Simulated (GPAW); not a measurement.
**zinc-blende (ZnS)₁₋ₓ(ZnSe)ₓ at x = 0.5: the Zn K absorption edge**

What does the Zn K edge look like in zinc-blende (ZnS)₁₋ₓ(ZnSe)ₓ at x = 0.5?

Calculated with GPAW 26.7.0; X-ray absorption from dipole matrix elements to empty bands, plane-wave PAW PBE.

Report form: the programs' logs are mostly left out.

## (1) Starting point

The cell holds 16 atoms: 8 Zn, 4 Se and 4 S. Cell: a = 7.833 Å, b = 7.833 Å, c = 7.833 Å, α = 60.0°, β = 60.0°, γ = 60.0°. 16-atom zinc-blende cell, 4 of 8 S sites taken by Se at random, lattice constants typed for the ends and interpolated (Vegard).

## (2) Relaxation

The cell was built by hand, so its atoms are relaxed first: near-edge features follow bond lengths closely.

File relax.py:

```python
import numpy as np
from ase import Atoms
from ase.parallel import parprint, paropen
from gpaw import GPAW, PW, FermiDirac, Mixer, MixerDif, setup_paths
from ase.optimize import BFGS

atoms = Atoms('ZnSeZnSZnSZnSZnSeZnSeZnSZnSe',
    cell=[[0, 5.539, 5.539],
     [5.539, 0, 5.539],
     [5.539, 5.539, 0]],
    scaled_positions=[[0.001282, 0.999252, 0.000348],
     [0.124854, 0.126889, 0.124621],
     [0.002414, 0.001316, 0.50237],
     [0.128432, 0.122483, 0.62744],
     [0.003391, 0.497772, 0.997532],
     [0.126063, 0.626243, 0.124644],
     [0.000233, 0.499337, 0.501389],
     [0.123401, 0.62945, 0.622224],
     [0.499137, 0.001327, 0.998786],
     [0.622593, 0.125139, 0.124042],
     [0.501923, 0.998176, 0.499752],
     [0.623514, 0.12665, 0.628173],
     [0.500531, 0.498266, 0.000875],
     [0.624653, 0.624976, 0.124574],
     [0.499868, 0.49831, 0.501567],
     [0.624105, 0.624544, 0.627357]],
    pbc=True)
atoms.calc = GPAW(legacy_gpaw=True, mode=PW(400, force_complex_dtype=True), xc='PBE', setups={},
    kpts={'size': (3, 3, 3), 'gamma': True}, occupations=FermiDirac(0.08),
    charge=0, mixer=Mixer(0.1, 5, 50), maxiter=150,
    convergence={'density': 0.0001, 'eigenstates': 1e-6}, txt='relax.txt')
steps = []
opt = BFGS(atoms, logfile='-')
opt.attach(lambda: steps.append([atoms.get_potential_energy(), float(np.linalg.norm(atoms.get_forces(), axis=1).max())]))
done = opt.run(fmax=0.05, steps=30)
out = dict(done=bool(done), steps=steps, frac=atoms.get_scaled_positions().tolist())
import json
with paropen('out.json', 'w') as f:
    json.dump(out, f)
```

Run with:

```bash
$ OMP_NUM_THREADS=1 mpirun -n 4 gpaw python relax.py
```

The job ended after 5.3 min (4 MPI ranks of Arm Neoverse V2, shared host; peak memory 0.38 GiB; 21 min of CPU time).

In 6 steps the energy fell by 231 meV (energies extrapolated to zero smearing) and the largest force to 0.039 eV/Å. Atom 15 (Zn; the text counts from 1, the script from 0) is among those that moved most, by 0.09 Å.

## (3) The field without a hole

The ground state comes first: it tells whether the system has a gap, which decides how the excited electron is treated.

File scf.py:

```python
import numpy as np
from ase import Atoms
from ase.parallel import parprint, paropen
from gpaw import GPAW, PW, FermiDirac, Mixer, MixerDif, setup_paths
from gpaw.test import gen
setup_paths.insert(0, '.')
gen('Zn', name='nch1s', xcname='PBE', corehole=(1, 0, 0), write_xml=True)
from gpaw.mpi import world
world.barrier()

atoms = Atoms('ZnSeZnSZnSZnSZnSeZnSeZnSZnSe',
    cell=[[0, 5.539, 5.539],
     [5.539, 0, 5.539],
     [5.539, 5.539, 0]],
    scaled_positions=[[0.0074164, 0.9920897, 0.9946969],
     [0.1231303, 0.1267068, 0.126009],
     [0.0081397, 0.9947247, 0.5078553],
     [0.1260155, 0.1258168, 0.6263008],
     [0.9981927, 0.5108566, 0.9947316],
     [0.1247724, 0.6241799, 0.1258359],
     [0.0102957, 0.4968964, 0.4968096],
     [0.1245791, 0.6262976, 0.6244036],
     [0.5021997, 0.9886975, 0.0041076],
     [0.6256809, 0.1249227, 0.1242886],
     [0.491704, 0.0019975, 0.5037051],
     [0.6262854, 0.1259954, 0.6246649],
     [0.4926173, 0.5068232, 0.0078785],
     [0.6266115, 0.6235118, 0.1251144],
     [0.4922524, 0.5079732, 0.4932536],
     [0.6264279, 0.6227754, 0.6260024]],
    pbc=True)
atoms.calc = calc = GPAW(legacy_gpaw=True, mode=PW(400, force_complex_dtype=True), xc='PBE', setups={0: 'nch1s'},
    kpts={'size': (3, 3, 3), 'gamma': True}, occupations=FermiDirac(0.05),
    charge=0, mixer=Mixer(0.1, 5, 50), maxiter=150,
    convergence={'density': 0.0001, 'eigenstates': 1e-6}, txt='scf.txt')
energy = atoms.get_potential_energy() + calc.get_reference_energy()
ef = calc.get_fermi_level()
out = dict(energy=energy, fermi=ef, forces=atoms.get_forces().tolist())
parprint(f'all-electron energy {energy:.4f} eV, Fermi level {ef:.4f} eV')
ev = np.array([[calc.get_eigenvalues(k, s) for k in range(len(calc.get_ibz_k_points()))] for s in range(calc.get_number_of_spins())])
out['homo'], out['lumo'], out['counts'] = ev[ev < ef].max(), ev[ev > ef].min(), sorted(set((ev < ef).sum((0, 2)).tolist()))
out['filled'] = (ev[:, 0] < ef).sum(1).tolist()
import json
with paropen('out.json', 'w') as f:
    json.dump(out, f)
```

Run with:

```bash
$ OMP_NUM_THREADS=1 mpirun -n 4 gpaw python scf.py
```

Elapsed: 1.7 min, on 4 MPI ranks; peak memory 0.37 GiB; 6.9 min of CPU time.

The mesh shows a gap of 1.53 eV. The excited electron is kept all the same, so that all members of the series, with or without a gap, are treated alike.

## (4) Reference energy of the cell

The photon energy needs a difference of total energies, so the cell and mesh of the coming hole run are first run without a hole.

Changes to scf.py since step 3:

```diff
@@ -32,3 +32,3 @@
 atoms.calc = calc = GPAW(legacy_gpaw=True, mode=PW(400, force_complex_dtype=True), xc='PBE', setups={0: 'nch1s'},
-    kpts={'size': (3, 3, 3), 'gamma': True}, occupations=FermiDirac(0.05),
+    kpts={'size': (3, 3, 3), 'gamma': True}, occupations=FermiDirac(0.02),
     charge=0, mixer=Mixer(0.1, 5, 50), maxiter=150,
```

It took 99 s on 4 MPI ranks; peak memory 0.37 GiB; 6.6 min of CPU time.

Reference energy: -698786.703 eV with the cores included.

## (5) Spectrum with XCH, Zn atom 1

The holes are 7.8 Å apart. In GPAW the data set carries the hole's charge, so charge=0 means a charged cell and charge=-1 a neutral one. The excited electron is kept in the cell, where it fills the lowest empty states and screens the hole. After the field has converged, empty bands are computed with the density fixed and the dipole matrix elements are summed.

The absorber has 2 S at 2.35 Å and 2 Se at 2.44 Å (distorted tetrahedral).

File xas.py:

```python
import numpy as np
from ase import Atoms
from ase.parallel import parprint, paropen
from gpaw import GPAW, PW, FermiDirac, Mixer, MixerDif, setup_paths
from gpaw.test import gen
setup_paths.insert(0, '.')
gen('Zn', name='fch1s', xcname='PBE', corehole=(1, 0, 1), write_xml=True)
from gpaw.mpi import world
world.barrier()

atoms = Atoms('ZnSeZnSZnSZnSZnSeZnSeZnSZnSe',
    cell=[[0, 5.539, 5.539],
     [5.539, 0, 5.539],
     [5.539, 5.539, 0]],
    scaled_positions=[[0.0074164, 0.9920897, 0.9946969],
     [0.1231303, 0.1267068, 0.126009],
     [0.0081397, 0.9947247, 0.5078553],
     [0.1260155, 0.1258168, 0.6263008],
     [0.9981927, 0.5108566, 0.9947316],
     [0.1247724, 0.6241799, 0.1258359],
     [0.0102957, 0.4968964, 0.4968096],
     [0.1245791, 0.6262976, 0.6244036],
     [0.5021997, 0.9886975, 0.0041076],
     [0.6256809, 0.1249227, 0.1242886],
     [0.491704, 0.0019975, 0.5037051],
     [0.6262854, 0.1259954, 0.6246649],
     [0.4926173, 0.5068232, 0.0078785],
     [0.6266115, 0.6235118, 0.1251144],
     [0.4922524, 0.5079732, 0.4932536],
     [0.6264279, 0.6227754, 0.6260024]],
    pbc=True)
atoms.calc = calc = GPAW(legacy_gpaw=True, mode=PW(400, force_complex_dtype=True), xc='PBE', setups={0: 'fch1s'},
    kpts={'size': (3, 3, 3), 'gamma': True}, occupations=FermiDirac(0.04),
    charge=-1, mixer=Mixer(0.1, 5, 50), maxiter=150,
    convergence={'density': 0.0001, 'eigenstates': 1e-6}, txt='scf.txt')
energy = atoms.get_potential_energy() + calc.get_reference_energy()
ef = calc.get_fermi_level()
out = dict(energy=energy, fermi=ef, forces=atoms.get_forces().tolist())
parprint(f'all-electron energy {energy:.4f} eV, Fermi level {ef:.4f} eV')
ev = np.array([[calc.get_eigenvalues(k, s) for k in range(len(calc.get_ibz_k_points()))] for s in range(calc.get_number_of_spins())])
out['homo'], out['lumo'], out['counts'] = ev[ev < ef].max(), ev[ev > ef].min(), sorted(set((ev < ef).sum((0, 2)).tolist()))
out['filled'] = (ev[:, 0] < ef).sum(1).tolist()

from ase.units import Ha
from gpaw.xas import dipole_matrix_elements
nb = int(calc.get_number_of_electrons() / 2) + 174
top, nb = nb, nb + 8 + nb // 12
nscf = calc.fixed_density(kpts={'size': (4, 4, 4), 'gamma': True}, nbands=nb,
    convergence={'bands': top, 'eigenstates': 5e-3}, maxiter=60, txt='nscf.txt')
cell = atoms.cell.array
ops = [cell.T @ U.T @ np.linalg.inv(cell.T) for U in nscf.wfs.kd.symmetry.op_scc]
filled = [72]  # bands filled in the ground state, by spin
E = np.arange(-6, 30, 0.1)
fwhm = np.interp(E, [4, 25], [1.67, 3.5])
Y, X, zero, highest = 0, 0, 1e9, 1e9
for spin in range(nscf.get_number_of_spins()):
    wfs = nscf.wfs
    mine = wfs.bd.get_slice()  # this rank's bands
    A = dipole_matrix_elements(wfs.setups[0])
    eps = np.zeros((wfs.kd.nibzkpts, nb))
    d = np.zeros((3, A.shape[1], wfs.kd.nibzkpts, nb), complex)
    for kpt in wfs.kpt_u:
        if kpt.s == spin and 0 in kpt.P_ani:
            eps[kpt.k, mine] = kpt.eps_n * Ha
            d[:, :, kpt.k, mine] = (kpt.weight * wfs.nspins / 2) ** 0.5 * np.inner(A, kpt.P_ani[0])
    world.sum(eps)
    world.sum(d)
    T = np.einsum('amkn,bmkn->abkn', d, d.conj()).real
    T = sum(np.einsum('ai,ijkn,bj->abkn', R, T, R) for R in ops) / len(ops)
    empty = np.ones_like(eps, bool) & (np.arange(nb) >= filled[spin])
    zero, highest = min(zero, eps[empty].min()), min(highest, eps[:, top - 1].min())
    lines = [(eps, T, empty)] if spin == 0 else lines + [(eps, T, empty)]
for eps, T, empty in lines:
    f = np.einsum('aakn->akn', T).reshape(3, -1)
    x = eps.ravel() - zero
    w = np.interp(x, E, fwhm) / 2.35482
    g = np.exp(-0.5 * ((E[:, None] - x) / w) ** 2) / (w * (2 * np.pi) ** 0.5)
    Y = Y + (f * empty.ravel()) @ g.T
    X = X + (f * ~empty.ravel()) @ g.T
out.update(E=E.round(2).tolist(), xas=Y.tolist(), xes=X.tolist(), zero=zero, valid=highest - zero, nk=len(eps), nb=nb)
for i in range(0, len(E), 10):
    parprint(f'{E[i]:7.2f}', *(f'{v:10.3e}' for v in Y[:, i]))
import json
with paropen('out.json', 'w') as f:
    json.dump(out, f)
```

Run with:

```bash
$ OMP_NUM_THREADS=1 mpirun -n 4 gpaw python xas.py
```

Elapsed: 7 min, on 4 MPI ranks; peak memory 0.81 GiB.

The Zn K spectrum, Zn atom 1, excited-electron core hole (neutral cell) (energy from the bottom of the conduction band, which holds the excited electron; intensity scaled to a mean of 1 over the first 20 eV):

| E (eV) | intensity |
| --- | --- |
| -2.0 | 0.00 |
| -1.5 | 0.00 |
| -1.0 | 0.00 |
| -0.5 | 0.01 |
| 0.0 | 0.02 |
| 0.5 | 0.08 |
| 1.0 | 0.19 |
| 1.5 | 0.39 |
| 2.0 | 0.66 |
| 2.5 | 0.92 |
| 3.0 | 1.12 |
| 3.5 | 1.31 |
| 4.0 | 1.61 |
| 4.5 | 1.92 |
| 5.0 | 2.03 |
| 5.5 | 1.82 |
| 6.0 | 1.43 |
| 6.5 | 1.08 |
| 7.0 | 0.89 |
| 7.5 | 0.87 |
| 8.0 | 0.93 |
| 8.5 | 1.00 |
| 9.0 | 1.00 |
| 9.5 | 0.95 |
| 10.0 | 0.90 |
| 10.5 | 0.90 |
| 11.0 | 0.95 |
| 11.5 | 1.02 |
| 12.0 | 1.07 |
| 12.5 | 1.09 |
| 13.0 | 1.08 |
| 13.5 | 1.05 |
| 14.0 | 1.03 |
| 14.5 | 1.01 |
| 15.0 | 0.99 |
| 15.5 | 0.96 |
| 16.0 | 0.93 |
| 16.5 | 0.91 |
| 17.0 | 0.90 |
| 17.5 | 0.90 |
| 18.0 | 0.90 |
| 18.5 | 0.89 |
| 19.0 | 0.86 |
| 19.5 | 0.83 |
| 20.0 | 0.79 |
| 20.5 | 0.77 |
| 21.0 | 0.77 |
| 21.5 | 0.79 |
| 22.0 | 0.81 |
| 22.5 | 0.84 |
| 23.0 | 0.85 |
| 23.5 | 0.86 |
| 24.0 | 0.85 |
| 24.5 | 0.85 |
| 25.0 | 0.86 |
| 25.5 | 0.88 |
| 26.0 | 0.91 |
| 26.5 | 0.94 |
| 27.0 | 0.96 |
| 27.5 | 0.97 |
| 28.0 | 0.97 |

Main maxima below 27 eV (height): 5.0 eV (2.03), 8.8 eV (1.01) and 12.4 eV (1.09). A K edge sees empty p states on the absorber.

The total-energy difference is 9692.66 eV. One term is added: -30.96 eV, since the hole is spin-paired here and a spin-polarised one costs that much less in the free atom (computed apart). The photon energy is then 9661.70 eV. The tabulated edge of the element is 9659 eV. The functional leaves an error of a few eV in such absolute values.

## (6) Reference energy of the cell

The absorbing element, whose data set is made anew, changes for the next run, so it gets a reference energy of its own.

Changes to scf.py since step 4:

```diff
@@ -6,3 +6,3 @@
 setup_paths.insert(0, '.')
-gen('Zn', name='nch1s', xcname='PBE', corehole=(1, 0, 0), write_xml=True)
+gen('S', name='nch1s', xcname='PBE', corehole=(1, 0, 0), write_xml=True)
 from gpaw.mpi import world
@@ -31,3 +31,3 @@
     pbc=True)
-atoms.calc = calc = GPAW(legacy_gpaw=True, mode=PW(400, force_complex_dtype=True), xc='PBE', setups={0: 'nch1s'},
+atoms.calc = calc = GPAW(legacy_gpaw=True, mode=PW(400, force_complex_dtype=True), xc='PBE', setups={5: 'nch1s'},
     kpts={'size': (3, 3, 3), 'gamma': True}, occupations=FermiDirac(0.02),
```

Run with:

```bash
$ OMP_NUM_THREADS=1 mpirun -n 4 gpaw python scf.py
```

Run time: 1.7 min. Hardware: 4 MPI ranks; peak memory 0.37 GiB.

Reference energy: -698786.703 eV with the cores included.

## (7) Spectrum with XCH, S atom 6

The holes are 7.8 Å apart. The excited electron is kept in the cell, where it fills the lowest empty states and screens the hole. After the field has converged, empty bands are computed with the density fixed and the dipole matrix elements are summed.

The absorber has 2 Zn at 2.35 Å and 2 Zn at 2.37 Å (tetrahedral).

Changes to xas.py since step 5:

```diff
@@ -6,3 +6,3 @@
 setup_paths.insert(0, '.')
-gen('Zn', name='fch1s', xcname='PBE', corehole=(1, 0, 1), write_xml=True)
+gen('S', name='fch1s', xcname='PBE', corehole=(1, 0, 1), write_xml=True)
 from gpaw.mpi import world
@@ -31,3 +31,3 @@
     pbc=True)
-atoms.calc = calc = GPAW(legacy_gpaw=True, mode=PW(400, force_complex_dtype=True), xc='PBE', setups={0: 'fch1s'},
+atoms.calc = calc = GPAW(legacy_gpaw=True, mode=PW(400, force_complex_dtype=True), xc='PBE', setups={5: 'fch1s'},
     kpts={'size': (3, 3, 3), 'gamma': True}, occupations=FermiDirac(0.04),
@@ -53,3 +53,3 @@
 E = np.arange(-6, 30, 0.1)
-fwhm = np.interp(E, [4, 25], [1.67, 3.5])
+fwhm = np.interp(E, [4, 25], [0.9, 3.5])
 Y, X, zero, highest = 0, 0, 1e9, 1e9
@@ -58,3 +58,3 @@
     mine = wfs.bd.get_slice()  # this rank's bands
-    A = dipole_matrix_elements(wfs.setups[0])
+    A = dipole_matrix_elements(wfs.setups[5])
     eps = np.zeros((wfs.kd.nibzkpts, nb))
@@ -62,5 +62,5 @@
     for kpt in wfs.kpt_u:
-        if kpt.s == spin and 0 in kpt.P_ani:
+        if kpt.s == spin and 5 in kpt.P_ani:
             eps[kpt.k, mine] = kpt.eps_n * Ha
-            d[:, :, kpt.k, mine] = (kpt.weight * wfs.nspins / 2) ** 0.5 * np.inner(A, kpt.P_ani[0])
+            d[:, :, kpt.k, mine] = (kpt.weight * wfs.nspins / 2) ** 0.5 * np.inner(A, kpt.P_ani[5])
     world.sum(eps)
```

Run with:

```bash
$ OMP_NUM_THREADS=1 mpirun -n 4 gpaw python xas.py
```

Run time: 6.7 min. Hardware: 4 MPI ranks; peak memory 0.8 GiB.

The S K spectrum, S atom 6, excited-electron core hole (neutral cell) (energy from the bottom of the conduction band, which holds the excited electron; intensity scaled to a mean of 1 over the first 20 eV):

| E (eV) | isotropic | ε ∥ x | ε ∥ y | ε ∥ z |
| --- | --- | --- | --- | --- |
| -2.0 | 0.00 | 0.00 | 0.00 | 0.00 |
| -1.4 | 0.00 | 0.00 | 0.00 | 0.00 |
| -0.8 | 0.00 | 0.00 | 0.00 | 0.00 |
| -0.2 | 0.00 | 0.00 | 0.00 | 0.00 |
| 0.4 | 0.08 | 0.08 | 0.09 | 0.08 |
| 1.0 | 0.40 | 0.38 | 0.42 | 0.39 |
| 1.6 | 1.10 | 1.04 | 1.18 | 1.09 |
| 2.2 | 1.68 | 1.54 | 1.82 | 1.69 |
| 2.8 | 1.90 | 1.74 | 2.05 | 1.92 |
| 3.4 | 1.61 | 1.53 | 1.69 | 1.60 |
| 4.0 | 1.68 | 1.65 | 1.73 | 1.64 |
| 4.6 | 1.30 | 1.26 | 1.34 | 1.29 |
| 5.2 | 1.09 | 1.08 | 1.10 | 1.10 |
| 5.8 | 1.48 | 1.39 | 1.60 | 1.46 |
| 6.4 | 1.72 | 1.64 | 1.74 | 1.76 |
| 7.0 | 1.53 | 1.73 | 1.29 | 1.56 |
| 7.6 | 1.05 | 1.19 | 0.94 | 1.01 |
| 8.2 | 0.86 | 0.87 | 0.88 | 0.84 |
| 8.8 | 0.95 | 0.96 | 0.95 | 0.95 |
| 9.4 | 0.88 | 0.90 | 0.86 | 0.89 |
| 10.0 | 0.64 | 0.66 | 0.62 | 0.65 |
| 10.6 | 0.49 | 0.49 | 0.48 | 0.50 |
| 11.2 | 0.50 | 0.48 | 0.52 | 0.50 |
| 11.8 | 0.61 | 0.58 | 0.64 | 0.62 |
| 12.4 | 0.75 | 0.71 | 0.80 | 0.75 |
| 13.0 | 0.89 | 0.84 | 0.96 | 0.89 |
| 13.6 | 1.01 | 0.96 | 1.08 | 1.00 |
| 14.2 | 1.08 | 1.04 | 1.12 | 1.07 |
| 14.8 | 1.07 | 1.04 | 1.11 | 1.07 |
| 15.4 | 1.02 | 0.98 | 1.05 | 1.02 |
| 16.0 | 0.94 | 0.90 | 0.98 | 0.95 |
| 16.6 | 0.88 | 0.85 | 0.90 | 0.89 |
| 17.2 | 0.82 | 0.82 | 0.82 | 0.83 |
| 17.8 | 0.78 | 0.80 | 0.76 | 0.79 |
| 18.4 | 0.76 | 0.80 | 0.72 | 0.76 |
| 19.0 | 0.76 | 0.81 | 0.71 | 0.76 |
| 19.6 | 0.77 | 0.84 | 0.71 | 0.77 |
| 20.2 | 0.79 | 0.86 | 0.73 | 0.79 |
| 20.8 | 0.82 | 0.88 | 0.76 | 0.81 |
| 21.4 | 0.83 | 0.88 | 0.78 | 0.83 |
| 22.0 | 0.82 | 0.86 | 0.79 | 0.82 |
| 22.6 | 0.80 | 0.83 | 0.78 | 0.80 |
| 23.2 | 0.79 | 0.80 | 0.77 | 0.79 |
| 23.8 | 0.79 | 0.80 | 0.78 | 0.79 |
| 24.4 | 0.82 | 0.82 | 0.81 | 0.82 |
| 25.0 | 0.88 | 0.88 | 0.88 | 0.88 |
| 25.6 | 0.97 | 0.96 | 0.97 | 0.97 |
| 26.2 | 1.05 | 1.04 | 1.07 | 1.05 |
| 26.8 | 1.11 | 1.09 | 1.13 | 1.11 |
| 27.4 | 1.12 | 1.10 | 1.15 | 1.12 |
| 28.0 | 1.09 | 1.06 | 1.12 | 1.09 |

Main maxima below 24 eV (height): 2.9 eV (1.91), 4.1 eV (1.70), 6.5 eV (1.72), 9.0 eV (0.96), 14.4 eV (1.08) and 21.5 eV (0.83). 

The total-energy difference is 2484.39 eV. One term is added: -16.94 eV, since the hole is spin-paired here and a spin-polarised one costs that much less in the free atom (computed apart). The photon energy is then 2467.45 eV. The functional leaves an error of a few eV in such absolute values.

## (8) Summary of results

| Quantity | Value |
| --- | --- |
| absorber and edge | Zn K, atom 1 of the ground-state input (counted from 1) |
| surroundings | 2 S at 2.35 Å and 2 Se at 2.44 Å (distorted tetrahedral) |
| highest intensity below 24 eV | 5.0 eV above the zero, height 2.03 |
| photon energy of the zero, with the added terms | 9661.7 eV (raw 9692.7 eV; uncertain by a few eV) |

What this shows: The Zn K edge of atom 1, with 2 S at 2.35 Å and 2 Se at 2.44 Å (distorted tetrahedral), has its highest intensity of the first 24 eV at 5.0 eV above the zero, near 9667 eV in photon energy (uncertain by a few eV), 2.0 times the mean level of the first 20 eV (Gaussian full width 1.67 eV up to 4 eV, rising linearly to 3.5 eV at 25 eV). The script folds with a Gaussian, whereas the core hole's own line is a Lorentzian, so the onset is too steep and the first peak too high. Lifetime broadening is put in by hand, and intensities beyond about 20 eV depend on it and on the partial waves.

[Logs are printed without paths, hosts, clocks, repeated set-up lines and the standing remarks that a program may print on its own settings, such as how far it seeks lower states.]

[Hosts, paths, dates, database ids (printed as entryN), source tags and the programs' standing remarks are cut or masked in the printed files.]

[Lists of maxima count a maximum above −3 eV only where it reaches 4 % of the highest in the window and stands out from its surroundings by 2 % of it (1.5 % where it reaches 55 %); shoulders and weaker maxima are passed over, and of the rest the first, up to two pre-edge ones and the few strongest are named.]
